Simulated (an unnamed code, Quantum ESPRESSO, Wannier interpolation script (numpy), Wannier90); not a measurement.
# honeycomb Pb sheet capped with H on both sides: intrinsic spin Hall effect

Wanted: a Wannier model of honeycomb Pb sheet capped with H on both sides with spin–orbit coupling and its spin Hall conductivity.

Main program and level: unnamed code; PBE, plane waves, spinors with spin–orbit coupling; Wannier interpolation.

Most raw output is cut from this account.

## (1) The starting structure

The cell holds 4 atoms: 2 Pb and 2 H. Cell: a = 5.282 Å, b = 5.282 Å, c = 17.040 Å, α = 90.0°, β = 90.0°, γ = 120.0°. own sheet built from covalent radii, 13 A of vacuum; start for a relaxation. Vacuum lies along c.

 

## (2) Coarse relaxation

The built sheet is only a guess, so atoms and in-plane cell are relaxed first, cheaply: no spin–orbit coupling and a coarse mesh. The height of the cell is held.

File input.yaml:

```yaml
crystal:
  lattice:
    - [5.281864, 0.0, 0.0]
    - [-2.640932, 4.574229, 0.0]
    - [0.0, 0.0, 17.04]
  atoms:
    - { symbol: Pb, position: [0.33333333, 0.66666667, 0.51467136] }
    - { symbol: Pb, position: [0.66666667, 0.33333333, 0.48532864] }
    - { symbol: H, position: [0.33333333, 0.66666667, 0.6185446] }
    - { symbol: H, position: [0.66666667, 0.33333333, 0.3814554] }
kpoints:
  mp_grid: { grid: [4, 4, 1] }
scf:
  occupations: { method: fermi_dirac, width: 0.05 }
  max_iter: 100
hamiltonian:
  xc: pbe
relax:
  adjacent_minimum: "off"
  f_tol: 0.05
  max_steps: 40
  cell: { fix: [c, alpha, beta] }
```

On the command line:

```
dft run input.yaml --threads 4 --pin off --max-ram 10240MiB --backend cpu --events-out ev --progress --plain --runs-dir out
```

Run time: 3.2 s. Hardware: 4 threads of Arm Neoverse V2, shared host; peak memory 0.54 GiB; 11 s of CPU time.

Relaxation path:

```
step  energy less that of the first step (eV)  largest force component (eV/Å)  pressure (GPa)  volume (Å³)
   1                                   0.0000                          0.6542            0.09       411.69
   2                                  -0.0884                          0.0918           -0.36       405.26
   3                                  -0.1063                          0.0753           -0.26       399.47
   4                                  -0.1269                          0.1321           -0.02       383.26
   5                                  -0.1296                          0.0392            0.00       380.38
  6*                                  -0.1277                          0.0388            0.00       380.38
```

Relaxation steps marked * repeat the geometry before them on a plane-wave basis chosen anew for their cell, so energy and pressure can jump there.

The run keeps the 12 symmetry operations that it works with, so distortions that break them were not tested.

```
cell as run  before  after  change
      a (Å)   5.282  5.077  -3.9 %
      b (Å)   5.282  5.077  -3.9 %
```

The atoms that moved most (Å, along periodic axes as changes of fractional coordinates times the final cell, across vacuum about the mean position):

```
atom     dx     dy      dz  length
  H4  0.000  0.000  -0.182   0.182
  H3  0.000  0.000   0.182   0.182
 Pb1  0.000  0.000   0.132   0.132
 Pb2  0.000  0.000  -0.132   0.132
```

The relaxed structure:

```xyz
4
Lattice="5.0770 0.0000 0.0000 -2.5385 4.3969 0.0000 0.0000 0.0000 17.0400" Properties=species:S:1:pos:R:3
Pb    0.0000    2.9312    8.9021
Pb    2.5385    1.4656    8.1379
H     0.0000    2.9312   10.7224
H     2.5385    1.4656    6.3176
```

## (3) Relaxation

A finer mesh and a tighter force limit carry the relaxation on; a new start also renews the basis for the changed cell.

File input.yaml:

```yaml
crystal:
  lattice:
    - [5.0770461332, 0.0, 0.0]
    - [-2.5385230666, 4.3968509275, 0.0]
    - [0.0, 0.0, 17.04]
  atoms:
    - { symbol: Pb, position: [0.3333333333, 0.6666666667, 0.5224259926] }
    - { symbol: Pb, position: [0.6666666667, 0.3333333333, 0.4775740074] }
    - { symbol: H, position: [0.3333333333, 0.6666666667, 0.6292499231] }
    - { symbol: H, position: [0.6666666667, 0.3333333333, 0.3707500769] }
kpoints:
  mp_grid: { grid: [6, 6, 1] }
scf:
  occupations: { method: fermi_dirac, width: 0.05 }
  max_iter: 100
hamiltonian:
  xc: pbe
relax:
  adjacent_minimum: "off"
  f_tol: 0.01
  max_steps: 60
  cell: { fix: [c, alpha, beta] }
```

The job ended after 4.2 s (4 threads; peak memory 0.59 GiB).

Step by step:

```
step  energy less that of the first step (eV)  largest force component (eV/Å)  pressure (GPa)  volume (Å³)
   1                                   0.0000                          0.0569           -0.05       380.38
   2                                   0.0304                          0.4066           -0.21       377.29
   3                                  -0.0015                          0.0026           -0.04       378.46
   4                                  -0.0022                          0.0125           -0.02       376.29
   5                                  -0.0024                          0.0046            0.00       375.34
  6*                                  -0.0020                          0.0047            0.00       375.34
```

Relaxation steps marked * repeat the geometry before them on a plane-wave basis chosen anew for their cell, so energy and pressure can jump there. Relaxation step 2 was tried and not accepted.

The run keeps the 12 symmetry operations that it works with, so distortions that break them were not tested.

```
cell as run  before  after  change
      a (Å)   5.077  5.043  -0.7 %
      b (Å)   5.077  5.043  -0.7 %
```

The atoms that moved most (Å, along periodic axes as changes of fractional coordinates times the final cell, across vacuum about the mean position):

```
atom     dx     dy      dz  length
 Pb2  0.000  0.000  -0.018   0.018
 Pb1  0.000  0.000   0.018   0.018
  H3  0.000  0.000   0.015   0.015
  H4  0.000  0.000  -0.015   0.015
```

## (4) The state with spin–orbit coupling

Without spin–orbit coupling the spin Hall conductivity of a non-magnetic crystal vanishes, so the run uses two-component states. It also sets the energy scale for the windows of the Wannier step. A path through the zone is solved too, as a test for the model.

File input.yaml:

```yaml
crystal:
  lattice:
    - [5.0432883731, 0.0, 0.0]
    - [-2.5216441865, 4.3676158497, 0.0]
    - [0.0, 0.0, 17.04]
  atoms:
    - { symbol: Pb, position: [0.3333333333, 0.6666666667, 0.523494408] }
    - { symbol: Pb, position: [0.6666666667, 0.3333333333, 0.476505592] }
    - { symbol: H, position: [0.3333333333, 0.6666666667, 0.6301319028] }
    - { symbol: H, position: [0.6666666667, 0.3333333333, 0.3698680972] }
kpoints:
  mp_grid: { grid: [5, 5, 1] }
  band_path:
    path:
      - [0.0, 0.0, 0.0]
      - [0.5, 0.0, 0.0]
      - [0.3333333333, 0.3333333333, 0.0]
      - [0.0, 0.0, 0.0]
    npoints: 15
scf:
  occupations: { method: fermi_dirac, width: 0.05 }
  n_extra_bands: 12
  max_iter: 120
hamiltonian:
  xc: pbe
magnetization:
  noncollinear: true
  spin_orbit: true
output:
  write_bands: true
  eigenvalues: true
checkpoint:
  write: ck
```

Run time: 21 s. Hardware: 4 threads; peak memory 1.4 GiB.

This step gave:

```
Fermi energy                      : -2.195 eV
gap, the smaller of mesh and path : 1.026 eV
```

The run, held to time reversal, converged; its Fermi energy lies at -2.20 eV on this program's zero.

## (5) Topological invariants

The run restarts from the converged density, follows the filled states over planes of the zone, and reads parities where the symmetry of the state allows it.

input.yaml, the sections that differ from step 4:

```yaml
kpoints:
  mp_grid: { grid: [5, 5, 1] }
checkpoint:
  read: ck
output:
  topological_invariants: true
# crystal, scf, hamiltonian, magnetization: as in step 4
```

Run time: 15 s. Hardware: 4 threads; peak memory 1.2 GiB; 56 s of CPU time.

Planes of the zone:

```
normal   place  result
    b3  centre   ν = 1
```

Odd-parity filled bands at the time-reversal-invariant points:

```
              k  odd bands
(0.0, 0.0, 0.0)         14
(0.0, 0.5, 0.0)         16
(0.5, 0.0, 0.0)         16
(0.5, 0.5, 0.0)         16
```

The Z₂ index is 1: the filled bands are those of a quantum spin Hall system, with protected edge states across the direct gap.

## (6) The Wannier set

Hall sums need up to millions of k-points, far too many to solve directly. Wannier functions carry the Hamiltonian from a coarse mesh to any point. States in the frozen window are kept exactly on the mesh, and the wide outer window gives the s and p orbitals states to project on.

Trial orbitals: Pb 6s, Pb 6p and H 1s (20 spinor functions). The windows are counted from -2.18 eV, midway between the highest filled and the lowest empty state of the run before: outer to 10.7 eV above it, frozen to 3.5 eV.

input.yaml: that of step 5 with these lines changed.

```diff
@@ -24,2 +24,9 @@
 output:
-  topological_invariants: true
+  wannier:
+    kmesh: [3, 3, 1]
+    projections:
+      - { species: Pb, l: s, shell: 6 }
+      - { species: Pb, l: p, shell: 6 }
+      - { species: H, l: s, shell: 1 }
+    seedname: w
+    disentanglement: { window: [-12.42, 8.5], frozen_window: [-12.42, 1.33] }
```

Elapsed: 28 s, on 4 threads; peak memory 1.4 GiB.

The run warns that some states missed the solver's threshold; the test on the path below shows whether that reached the model.

The run wrote the overlaps, projections and energies for the next step.

## (7) Interpolation on dense meshes

Now the model is summed over the zone. Several meshes show the convergence; the finer ones use the symmetry of the state to skip equivalent points.

A script picks the subspace from the projections, lowers the spread by a short descent, and takes spin and orbital operators from the orthonormalised projections. Pairs of states closer than 0.02 eV are damped in the spin and orbital sums (the key broadening serves the optics alone). Meshes are rounded to multiples of the Wannier mesh, and the results are averaged over the point group, which imposes its zeros and equalities. The tops of the windows are set anew from the energies on the Wannier mesh. The cell holds 17.0 Å along the normal, vacuum included. Logs give S/cm of that cell; tables and results give the sheet's conductance, and components with a current or field along the normal have no meaning.

File berry.in:

```
seed = w
model = projections
fermi_energy = -2.18089
temperature = 300
threads = 4
meshes = 36 36 1  81 81 1  120 120 1
reduce_mesh = true
outer_window = -12.42 8.12
frozen_window = -12.42 1.33
subspace_iterations = 15
spread_steps = 150
start = atomic
broadening = 0.1
bands_file = bands.tsv
path = 0 0 0  0.5 0 -0  0.33333333 0.33333333 -0  0 0 0
check_window = 2.01
```

On the command line:

```
python berry.py berry.in
```

Elapsed: 1.5 s, on 4 threads; peak memory 0.1 GiB.

The model misses the run's bands near the Fermi energy by more than 50 meV r.m.s. or 400 meV, so its sums are not taken as properties.

This step gave:

```yaml
least_singular_value_of_the_projections: 0.3727
miss_along_the_path_near_the_fermi_energy_r_m_s: 0.08224 eV
miss_along_the_path_near_the_fermi_energy_largest: 0.2406 eV
```

## (8) Results

- Hall conductivities: none obtained

In words: No Hall value is taken from this chain: the model missed its limits, as told above.

[Logs and program files are shortened in this print: banners, set-up blocks, solver, clock and traceback lines can be left out without a mark of their own.]

[Logs are printed without paths, hosts, clocks, repeated set-up lines and the standing remarks that a program may print on its own settings, such as how far it seeks lower states.]

[Hosts, paths, dates, database ids (printed as entryN), source tags and the programs' standing remarks are cut or masked in the printed files.]

[Where a cell is said to come from a database of computed structures, the database is the Materials Project.]

[Lattice constants of own cells that a recipe calls measured were typed without a cited source.]

[This study's Quantum ESPRESSO runs used version 7.5.]
